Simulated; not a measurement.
# MoSi2N4 on Ti(0001): work function and capacitance

Aim: how a film of MoSi2N4 changes the work function of Ti(0001), and how thick it looks to a field.

Calculated with an electronic-structure code; plane-wave DFT, PBEsol-D3(BJ), built-in PAW, in the first sound run; inputs show where later runs differ.

**1. Set-up**

The cell holds 4 atoms: 4 Ti. Its edges and angles: a = 2.920 Å, b = 2.920 Å, c = 25.085 Å, α = 90.0°, β = 90.0°, γ = 120.0°. Vacuum lies along c.

As a file:

```cif
data_structure
_symmetry_space_group_name_H-M 'P 1'
_symmetry_Int_Tables_number 1
_cell_length_a 2.9200
_cell_length_b 2.9200
_cell_length_c 25.0846
_cell_angle_alpha 90.000
_cell_angle_beta 90.000
_cell_angle_gamma 120.000
_cell_volume 185.23
loop_
_atom_site_label
_atom_site_type_symbol
_atom_site_fract_x
_atom_site_fract_y
_atom_site_fract_z
_atom_site_occupancy
Ti1 Ti 0.33333 0.66667 0.35879 1
Ti2 Ti 0.00000 0.00000 0.45293 1
Ti3 Ti 0.33333 0.66667 0.54707 1
Ti4 Ti 0.00000 0.00000 0.64121 1
```

**2. The bare metal**

The metal alone, strained to the film's lattice, gives the work function from which the change is counted. The dipole correction removes the false field that a one-sided slab makes across the periodic vacuum, so each face gets a flat vacuum level of its own.

input.yaml reads:

```yaml
crystal:
  lattice:
    - [2.92, 0.0, 0.0]
    - [-1.46, 2.5287941791, 0.0]
    - [0.0, 0.0, 25.0845962473]
  atoms:
    - { symbol: Ti, position: [0.33333333, 0.66666667, 0.3587859223] }
    - { symbol: Ti, position: [0.0, 0.0, 0.4529286408] }
    - { symbol: Ti, position: [0.33333333, 0.66666667, 0.5470713592] }
    - { symbol: Ti, position: [0.0, 0.0, 0.6412140777] }
kpoints:
  mp_grid: { grid: [12, 12, 1] }
hamiltonian:
  xc: pbesol
  dispersion: d3bj
scf:
  occupations: { method: fermi_dirac, width: 0.1 }
  convergence: { dr2_threshold: 1.0e-09 }
efield:
  axis: 3
  dipole_correction: true
  ramp_position: 0.97
  ramp_width: 0.06
relax:
  f_tol: 0.005
  max_steps: 90
  constraints: [{ sites: [0, 1] }]
output:
  write_potential: true
  write_density: true
  volumetric_format: npy
```

Command:

```sh
$ dft run input.yaml --threads 4 --pin off --max-ram 12288MiB --backend cpu --events-out ev --progress --plain --runs-dir out
```

Numbers of over 12 decimals in the logs are rounded to 6 here.

The program printed:

```text
Engine: dft, aarch64-unknown-linux-gnu
Pseudopotentials: kind: paw
Pseudopotential: Ti, paw, valence charge 12, recommended cutoff 420 eV (normal), Ti.paw
Functional definition: PBEsol
  exchange = pbesol_x
  correlation = pbesol_c
Crystal: 4 atoms, lattice volume = 185.227 Å³
Basis set: ecut = 420 eV, 3575 PW (Γ), exchange–correlation on 40×40×360 points (8 copies of the dense FFT grid, shifted against one another)
Bands: 29, of which v1, the nominal top of the filled ones, is band 24 counted from 1 (23 counted from 0)
Symmetry: 6 space group operations
k-points: 19 of 144 (time reversal used)
Non-local potential: Ti, projectors of the file, l = 0: 3, l = 1: 2, l = 2: 3, l = 3: 1
PAW form: soft (Blöchl's): semilocal exchange-correlation on the pseudo side does not see the compensation charge
PAW frozen core: Ti, regenerated for the run's functional, and the local potential with it (the file was generated under x = pbe(κ = 0.804, μ = 0.219515), c = pbe(β = 0.066725))
PAW one-centre angular grid: Ti, 590 points (default); XC on 64 Gauss nodes
Initial density: superposition of atomic densities (neutral atoms: chi_scale 0, normalization atom), corrected by the library's trained network
Initial wavefunctions: pseudopotential atomic-orbital guess
Functional: x = pbesol(κ = 0.804, μ = 0.123457), c = pbesol(β = 0.046)
SCF iter   1: F=—  HF=-9895.233036 eV  |F-HF|=—  |Δ(HF+E_count)|=         —  Δρ=8.07e-3  dr2=7.13e-1  ethr=1.77e-3  p=0.000 e·Å  D=6.15e-14 V/Å  ΔV_dip=-0.00 eV  dr2_dipole=2.93e-8  V_vac-E_F(+/−)=4.22/4.22 eV  ⟨swp⟩=6.9  Hψ=5598  notcnv=0
efield: sawtooth ramp at fractional position 0.9700 (set: `efield.ramp_position`, or a place that a band, a saddle search or an elastic batch's reference lends), width 0.0600; the density the first Hamiltonian is built on has a dipole p = 0.000 e·Å; the dipole correction subtracts the counter field D = 6.15e-14 V/Å, which shifts the + side's vacuum level by -0.00 eV against the − side's; the planar-averaged density in the ramp window peaks in size at 3.1e-5 e/Å³
automatic band count: the SCF goes on with 34 bands, as 29 were too few: the levels above may hold too much charge
preconditioner: auto → LDOS  [metal: Δε(μ)=0.025 eV  Ē_g=2.827 eV  σ=0.100 eV  W_gap=0.06  n_scr=16 (ndim 8)  ℏωp=10.9 eV  f_vac=0.549  D(μ)=8.33/eV (n_scr^D=88)  β→1.0]
SCF iter   2: F=—  HF=-9895.216092 eV  |F-HF|=—  |Δ(HF+E_count)|=   1.69e-2  Δρ=2.95e-3  dr2=2.51e-2  ethr=1.49e-3  p=-0.000 e·Å  D=-5.06e-5 V/Å  ΔV_dip=0.00 eV  dr2_dipole=4.60e-6  V_vac-E_F(+/−)=4.49/4.49 eV  ⟨swp⟩=2.0  Hψ=912  notcnv=0
SCF iter   3: F=—  HF=-9895.213914 eV  |F-HF|=—  |Δ(HF+E_count)|=   2.18e-3  Δρ=8.31e-4  dr2=3.32e-3  ethr=5.23e-5  p=0.000 e·Å  D=1.27e-5 V/Å  ΔV_dip=-0.00 eV  dr2_dipole=4.83e-7  V_vac-E_F(+/−)=4.47/4.47 eV  ⟨swp⟩=2.3  Hψ=1034  notcnv=0
SCF iter   4: F=—  HF=-9895.213662 eV  |F-HF|=—  |Δ(HF+E_count)|=   2.51e-4  Δρ=1.83e-4  dr2=6.89e-5  ethr=6.92e-6  p=0.000 e·Å  D=1.28e-6 V/Å  ΔV_dip=-0.00 eV  dr2_dipole=1.26e-9  V_vac-E_F(+/−)=4.49/4.49 eV  ⟨swp⟩=2.1  Hψ=784  notcnv=0
SCF iter   5: F=—  HF=-9895.213749 eV  |F-HF|=—  |Δ(HF+E_count)|=   8.66e-5  Δρ=9.35e-5  dr2=3.59e-5  ethr=1.44e-7  p=0.000 e·Å  D=8.35e-6 V/Å  ΔV_dip=-0.00 eV  dr2_dipole=3.25e-9  V_vac-E_F(+/−)=4.50/4.50 eV  ⟨swp⟩=3.1  Hψ=1299  notcnv=0
SCF iter   6: F=—  HF=-9895.213748 eV  |F-HF|=—  |Δ(HF+E_count)|=   3.20e-7  Δρ=3.03e-5  dr2=3.89e-6  ethr=7.48e-8  p=0.000 e·Å  D=7.81e-6 V/Å  ΔV_dip=-0.00 eV  dr2_dipole=3.72e-10  V_vac-E_F(+/−)=4.51/4.51 eV  ⟨swp⟩=2.1  Hψ=855  notcnv=0
SCF iter   7: F=—  HF=-9895.213769 eV  |F-HF|=—  |Δ(HF+E_count)|=   2.05e-5  Δρ=8.36e-6  dr2=2.22e-7  ethr=8.11e-9  p=0.000 e·Å  D=4.83e-6 V/Å  ΔV_dip=-0.00 eV  dr2_dipole=1.41e-11  V_vac-E_F(+/−)=4.51/4.51 eV  ⟨swp⟩=2.0  Hψ=753  notcnv=0
SCF iter   8: F=—  HF=-9895.213769 eV  |F-HF|=—  |Δ(HF+E_count)|=   2.03e-7  Δρ=3.98e-6  dr2=3.98e-8  ethr=4.63e-10  p=0.000 e·Å  D=3.24e-6 V/Å  ΔV_dip=-0.00 eV  dr2_dipole=9.85e-11  V_vac-E_F(+/−)=4.51/4.51 eV  ⟨swp⟩=2.5  Hψ=960  notcnv=0
SCF iter   9: F=—  HF=-9895.213769 eV  |F-HF|=—  |Δ(HF+E_count)|=   2.07e-8  Δρ=1.82e-6  dr2=8.02e-9  ethr=8.29e-11  p=0.000 e·Å  D=9.41e-7 V/Å  ΔV_dip=-0.00 eV  dr2_dipole=1.73e-11  V_vac-E_F(+/−)=4.51/4.51 eV  ⟨swp⟩=2.9  Hψ=1268  notcnv=0
SCF iter  10: F=—  HF=-9895.213769 eV  |F-HF|=—  |Δ(HF+E_count)|=   5.42e-9  Δρ=6.97e-7  dr2=1.33e-9  ethr=1.67e-11  p=0.000 e·Å  D=6.91e-7 V/Å  ΔV_dip=-0.00 eV  dr2_dipole=3.79e-12  V_vac-E_F(+/−)=4.51/4.51 eV  ⟨swp⟩=3.0  Hψ=1318  notcnv=0
SCF iter  11: F=-9895.213769 eV  HF=-9895.213769 eV  |F-HF|=3.97e-10  |Δ(HF+E_count)|=   1.61e-9  Δρ=2.78e-7  dr2=1.99e-10  ethr=2.08e-12  p=0.000 e·Å  D=2.73e-7 V/Å  ΔV_dip=-0.00 eV  dr2_dipole=1.49e-13  V_vac-E_F(+/−)=4.51/4.51 eV  ⟨swp⟩=7.7  Hψ=3109  notcnv=0
SCF 1 converged in 11 iterations: F = -9895.213769 eV  dr2 = 1.99e-10
  greatest PAW one-centre occupation: 0.999 electrons in one spin orbital (limit 2), on the Ti atom at site 1 (counted from 0), in its partial waves of l = 0
relax step   1: F+E_penalty+E_count = -9895.21376910 eV  Δ(F+E_penalty+E_count) = +0.000e0 eV  max|allowed force component| = 8.160e-1 eV/Å  Δτ_max = 0.0000 Å  (11 SCF iters, accepted)
Bands: 34, of which v1, the nominal top of the filled ones, is band 24 counted from 1 (23 counted from 0)
Initial density: handed on by an earlier stage of this run
Initial wavefunctions: those handed on with the density
SCF iter   1: F=—  HF=-9895.458534 eV  |F-HF|=—  |Δ(HF+E_count)|=         —  Δρ=1.45e-2  dr2=2.55e0  ethr=3.10e-3  p=-0.000 e·Å  D=-8.01e-7 V/Å  ΔV_dip=0.00 eV  dr2_dipole=1.25e-3  V_vac-E_F(+/−)=4.54/4.54 eV  ⟨swp⟩=4.7  Hψ=1851  notcnv=0
efield: sawtooth ramp at fractional position 0.9700 (set: `efield.ramp_position`, or a place that a band, a saddle search or an elastic batch's reference lends), width 0.0600; the density the first Hamiltonian is built on has a dipole p = -0.000 e·Å; the dipole correction subtracts the counter field D = -8.01e-7 V/Å, which shifts the + side's vacuum level by +0.00 eV against the − side's; the planar-averaged density in the ramp window peaks in size at 9.2e-6 e/Å³
preconditioner: auto → LDOS  [metal: Δε(μ)=0.025 eV  Ē_g=2.907 eV  σ=0.100 eV  W_gap=0.06  n_scr=16 (ndim 8)  ℏωp=10.9 eV  f_vac=0.559  D(μ)=7.50/eV (n_scr^D=74)  β→1.0]
SCF iter   2: F=—  HF=-9895.365830 eV  |F-HF|=—  |Δ(HF+E_count)|=   9.27e-2  Δρ=6.87e-3  dr2=5.15e-1  ethr=3.10e-3  p=0.017 e·Å  D=1.61e-2 V/Å  ΔV_dip=-0.40 eV  dr2_dipole=9.65e-2  V_vac-E_F(+/−)=4.13/4.54 eV  ⟨swp⟩=2.0  Hψ=1076  notcnv=0
[...]
SCF iter   7: F=—  HF=-9895.327607 eV  |F-HF|=—  |Δ(HF+E_count)|=   6.95e-5  Δρ=4.24e-5  dr2=1.69e-5  ethr=1.19e-7  p=0.002 e·Å  D=2.26e-3 V/Å  ΔV_dip=-0.06 eV  dr2_dipole=2.36e-6  V_vac-E_F(+/−)=4.47/4.53 eV  ⟨swp⟩=2.0  Hψ=795  notcnv=0
SCF iter   8: F=—  HF=-9895.327606 eV  |F-HF|=—  |Δ(HF+E_count)|=   6.58e-7  Δρ=1.39e-5  dr2=2.12e-6  ethr=3.51e-8  p=0.002 e·Å  D=1.95e-3 V/Å  ΔV_dip=-0.05 eV  dr2_dipole=4.73e-7  V_vac-E_F(+/−)=4.48/4.53 eV  ⟨swp⟩=2.1  Hψ=729  notcnv=0
SCF iter   9: F=—  HF=-9895.327628 eV  |F-HF|=—  |Δ(HF+E_count)|=   2.19e-5  Δρ=5.11e-6  dr2=1.12e-7  ethr=4.41e-9  p=0.002 e·Å  D=1.88e-3 V/Å  ΔV_dip=-0.05 eV  dr2_dipole=3.50e-8  V_vac-E_F(+/−)=4.48/4.53 eV  ⟨swp⟩=2.1  Hψ=853  notcnv=0
SCF iter  10: F=—  HF=-9895.327628 eV  |F-HF|=—  |Δ(HF+E_count)|=   6.11e-8  Δρ=1.75e-6  dr2=9.42e-9  ethr=2.34e-10  p=0.002 e·Å  D=1.87e-3 V/Å  ΔV_dip=-0.05 eV  dr2_dipole=8.92e-10  V_vac-E_F(+/−)=4.48/4.53 eV  ⟨swp⟩=2.3  Hψ=966  notcnv=0
SCF iter  11: F=-9895.327628 eV  HF=-9895.327628 eV  |F-HF|=2.75e-9  |Δ(HF+E_count)|=   2.17e-8  Δρ=5.95e-7  dr2=9.82e-10  ethr=2.08e-12  p=0.002 e·Å  D=1.86e-3 V/Å  ΔV_dip=-0.05 eV  dr2_dipole=2.43e-11  V_vac-E_F(+/−)=4.48/4.53 eV  ⟨swp⟩=9.6  Hψ=3767  notcnv=0
SCF 3 converged in 11 iterations: F = -9895.327628 eV  dr2 = 9.82e-10
relax step   3: F+E_penalty+E_count = -9895.32762844 eV  Δ(F+E_penalty+E_count) = -2.595e-3 eV  max|allowed force component| = 2.737e-1 eV/Å  Δτ_max = 0.1886 Å  (11 SCF iters, accepted)
[...]
relax step   4: F+E_penalty+E_count = -9895.33918542 eV  Δ(F+E_penalty+E_count) = -1.156e-2 eV  max|allowed force component| = 3.506e-2 eV/Å  Δτ_max = 0.0702 Å  (11 SCF iters, accepted)
SCF iter   1: F=—  HF=-9895.340204 eV  |F-HF|=—  |Δ(HF+E_count)|=         —  Δρ=1.62e-3  dr2=5.99e-2  ethr=1.14e-3  p=0.002 e·Å  D=2.26e-3 V/Å  ΔV_dip=-0.06 eV  dr2_dipole=1.19e-2  V_vac-E_F(+/−)=4.48/4.53 eV  ⟨swp⟩=2.0  Hψ=1010  notcnv=0
efield: sawtooth ramp at fractional position 0.9700 (set: `efield.ramp_position`, or a place that a band, a saddle search or an elastic batch's reference lends), width 0.0600; the density the first Hamiltonian is built on has a dipole p = 0.002 e·Å; the dipole correction subtracts the counter field D = 2.26e-3 V/Å, which shifts the + side's vacuum level by -0.06 eV against the − side's; the planar-averaged density in the ramp window peaks in size at 3.7e-6 e/Å³
preconditioner: auto → LDOS  [metal: Δε(μ)=0.020 eV  Ē_g=2.894 eV  σ=0.100 eV  W_gap=0.05  n_scr=16 (ndim 8)  ℏωp=10.9 eV  f_vac=0.561  D(μ)=7.73/eV (n_scr^D=74)  β→1.0]
SCF iter   2: F=—  HF=-9895.339350 eV  |F-HF|=—  |Δ(HF+E_count)|=   8.55e-4  Δρ=4.23e-4  dr2=1.26e-3  ethr=1.25e-4  p=0.002 e·Å  D=1.97e-3 V/Å  ΔV_dip=-0.05 eV  dr2_dipole=3.50e-8  V_vac-E_F(+/−)=4.48/4.53 eV  ⟨swp⟩=1.0  Hψ=798  notcnv=0
SCF iter   3: F=—  HF=-9895.339342 eV  |F-HF|=—  |Δ(HF+E_count)|=   7.22e-6  Δρ=1.90e-4  dr2=2.53e-4  ethr=2.63e-6  p=0.002 e·Å  D=2.19e-3 V/Å  ΔV_dip=-0.05 eV  dr2_dipole=2.20e-5  V_vac-E_F(+/−)=4.48/4.53 eV  ⟨swp⟩=1.9  Hψ=749  notcnv=0
SCF iter   4: F=—  HF=-9895.339334 eV  |F-HF|=—  |Δ(HF+E_count)|=   8.83e-6  Δρ=2.86e-5  dr2=7.85e-6  ethr=5.28e-7  p=0.002 e·Å  D=2.22e-3 V/Å  ΔV_dip=-0.06 eV  dr2_dipole=5.33e-7  V_vac-E_F(+/−)=4.48/4.53 eV  ⟨swp⟩=1.9  Hψ=774  notcnv=0
SCF iter   5: F=—  HF=-9895.339354 eV  |F-HF|=—  |Δ(HF+E_count)|=   2.01e-5  Δρ=1.11e-5  dr2=1.16e-6  ethr=1.64e-8  p=0.002 e·Å  D=2.26e-3 V/Å  ΔV_dip=-0.06 eV  dr2_dipole=1.26e-7  V_vac-E_F(+/−)=4.48/4.53 eV  ⟨swp⟩=2.0  Hψ=842  notcnv=0
SCF iter   6: F=—  HF=-9895.339378 eV  |F-HF|=—  |Δ(HF+E_count)|=   2.42e-5  Δρ=4.36e-6  dr2=1.19e-7  ethr=2.42e-9  p=0.002 e·Å  D=2.29e-3 V/Å  ΔV_dip=-0.06 eV  dr2_dipole=3.07e-9  V_vac-E_F(+/−)=4.48/4.53 eV  ⟨swp⟩=2.2  Hψ=883  notcnv=0
SCF iter   7: F=—  HF=-9895.339378 eV  |F-HF|=—  |Δ(HF+E_count)|=   4.66e-8  Δρ=1.90e-6  dr2=2.33e-8  ethr=2.49e-10  p=0.002 e·Å  D=2.33e-3 V/Å  ΔV_dip=-0.06 eV  dr2_dipole=3.62e-9  V_vac-E_F(+/−)=4.47/4.53 eV  ⟨swp⟩=2.4  Hψ=973  notcnv=0
SCF iter   8: F=—  HF=-9895.339378 eV  |F-HF|=—  |Δ(HF+E_count)|=   5.46e-9  Δρ=5.99e-7  dr2=1.89e-9  ethr=4.85e-11  p=0.002 e·Å  D=2.34e-3 V/Å  ΔV_dip=-0.06 eV  dr2_dipole=1.72e-10  V_vac-E_F(+/−)=4.47/4.53 eV  ⟨swp⟩=2.4  Hψ=894  notcnv=0
SCF iter   9: F=-9895.339378 eV  HF=-9895.339378 eV  |F-HF|=5.44e-10  |Δ(HF+E_count)|=   3.75e-9  Δρ=2.61e-7  dr2=1.91e-10  ethr=2.08e-12  p=0.002 e·Å  D=2.34e-3 V/Å  ΔV_dip=-0.06 eV  dr2_dipole=1.36e-12  V_vac-E_F(+/−)=4.47/4.53 eV  ⟨swp⟩=8.4  Hψ=3448  notcnv=0
SCF 5 converged in 9 iterations: F = -9895.339378 eV  dr2 = 1.91e-10
relax step   5: F+E_penalty+E_count = -9895.33937793 eV  Δ(F+E_penalty+E_count) = -1.925e-4 eV  max|allowed force component| = 1.894e-3 eV/Å  Δτ_max = 0.0102 Å  (9 SCF iters, accepted)
NSCF: frozen V_eff on 19 k-points
the band table was solved once a step of the walk had ended and its energy, with any forces and stress, was formed, with the checks that follow a solve (2921 applications of the Hamiltonian). They found nothing against the state; the energy, forces and stress were not computed again (output.eigenvalues in the input reference)
SCF converged after 9 iterations
Free energy (F): -9895.339378 eV
Harris-Foulkes:  -9895.339378 eV  (|F-HF|=5.44e-10)
Internal energy: -9895.090179 eV  (E = F + TS)
E sigma→0 (E₀):  -9895.214778 eV
Entropy (-TS):   -0.249199 eV (-62.300 meV/atom)
Fermi energy:    2.267771 eV
Dipole field:    D = 0.002342 V/Å  (p = 0.002398 e·Å, saw-weighted, corrected)
Work function:   Φ+ = 4.4743 eV   Φ− = 4.5330 eV
Levels:          The Fermi level and band energies are counted from a zero that moves with the ramp; work functions are not
--- Per-component energies (eV) ---
  E_band       = -1154.730690
  E_kinetic    = 1088.301541
  E_local      = -52535.547720  (includes V_loc(G=0)·N_el)
  E_nonlocal   = 39.749274
  E_hartree    = 25709.597290
  E_xc         = -384.559471
  E_vxc        = -483.038298  (∫ρ·V_xc dr)
  E_paw        = -4090.801632  (= ΣΔE_a)
  E_vpaw       = -683.400101  (= ΣTr[D̂ρ^β])
  E_aug_tail   = 0.000427  (compensation charges beyond the density's cutoff)
  E_efield     = 0.000003  (sawtooth field / dipole correction)
  E_vefield    = 0.010383  (∫n·V_field dr)
  E_ewald      = 20279.343353
  E_disp       = -1.730781  (pairwise vdW)
  E_core_change = 0.557537  (= ΣΔE_core)
  E_smearing   = -0.249199  (= −TS)
  E_closure    = 0.000000  (closes the sum)
  Σ components = -9895.339378   (vs F -9895.339378, Δ=0.00e0)
--- Forces (eV/Å), atoms counted from 1 ---
  atom   1  Ti    -0.00000000     0.00000000     0.83245784
  atom   2  Ti     0.00000000    -0.00000000    -0.83429270
  atom   3  Ti     0.00000000     0.00000000    -0.00005385
  atom   4  Ti     0.00000000    -0.00000000     0.00189444
  max |Σ_I F_I| component: 5.73e-6 eV/Å
--- Band table (eV; the first three rows and the last of 19) ---
  k-point 0: bands = [... 20 lower, 2.0633, 2.2518, 2.6204, 2.8943, 2.8943, 2.9722, 2.9722, 2.9957, ... 6 higher]
  k-point 1: bands = [... 20 lower, 1.9990, 2.2253, 2.5153, 2.6164, 2.8349, 2.9275, 3.0005, 3.0835, ... 6 higher]
  k-point 2: bands = [... 20 lower, 1.7324, 1.9869, 2.1292, 2.4089, 2.5456, 2.6971, 3.0308, 3.2172, ... 6 higher]
  k-point 18: bands = [... 20 lower, 1.0437, 1.4894, 1.6049, 2.2270, 2.2453, 2.3726, 2.4094, 2.5548, ... 6 higher]
--- Relaxed structure (5 steps of the walk, 5 accepted, 0 SCFs on fresh bases) ---
  F+E_penalty+E_count = -9895.33937793 eV   max|allowed force component| = 1.894e-3 eV/Å
  atoms:
    - { symbol: Ti, position: [0.333333, 0.666667, 0.3587859223] }
    - { symbol: Ti, position: [-1.8503717008154225e-17, 2.7755575615628914e-17, 0.452929] }
    - { symbol: Ti, position: [0.333333, 0.666667, 0.544534] }
    - { symbol: Ti, position: [-1.8503717008154222e-17, 2.775557561562892e-17, 0.629033] }
```

Run time: 16 s. Hardware: 4 threads of Arm Neoverse V1, shared host; peak memory 0.51 GiB; 61 s of CPU time.

Step by step:

```
step  energy less that of the first step (eV)  largest force component (eV/Å)
   1                                   0.0000                          0.8160
   2                                  -0.1113                          0.1432
   3                                  -0.1139                          0.2737
   4                                  -0.1254                          0.0351
   5                                  -0.1256                          0.0019
```

Forces are held to the 6 operations that the run works with; a distortion that breaks them can't arise in this run.

The atoms that moved most (Å):

```
atom     dx     dy      dz  length
 Ti4  0.000  0.000  -0.306   0.306
 Ti3  0.000  0.000  -0.064   0.064
```

Numbers from this step:

```
energy at zero smearing        : -9895.2148 eV
work function, upper face      : 4.474 eV
work function, lower face      : 4.533 eV
dipole along the normal        : 0.002398 e·Å
step between the vacuum levels : -0.05875 eV
```

Running mean over 2.362 and then 10.06 Å of the planar mean; the ramp of the sawtooth is left out. Table of electron's electrostatic potential energy less the Fermi level by z:

```
z (Å)  electron's electrostatic potential energy less the Fermi level (eV)
    4                                                                 2.99
    5                                                                 1.87
    6                                                                0.766
    7                                                               -0.356
    8                                                                -1.51
    9                                                                -2.65
   10                                                                -3.89
   11                                                                -5.06
   12                                                                -5.90
   13                                                                -5.79
   14                                                                -4.83
   15                                                                -3.72
   16                                                                -2.62
   17                                                                -1.51
   18                                                               -0.364
   19                                                                0.768
   20                                                                 2.00
   21                                                                 3.19
   22                                                                 4.12
```

The relaxation took 5 steps and lowered the energy by 0.13 eV; the largest force on the free atoms ends at 0.0019 eV/Å.

The work function of the upper face is 4.47 eV.

(Continued in part 2 of 7.)

[Logs are printed without paths, hosts, clocks, repeated set-up lines and the standing remarks that a program may print on its own settings, such as how far it seeks lower states.]

[Hosts, paths, dates, database ids (printed as entryN), source tags and the programs' standing remarks are cut or masked in the printed files.]

[Maps of the electrostatic potential energy from the program leave out the sawtooth potential of an applied field or a dipole correction, so their vacuum need not be flat; planar profiles and work functions include it.]
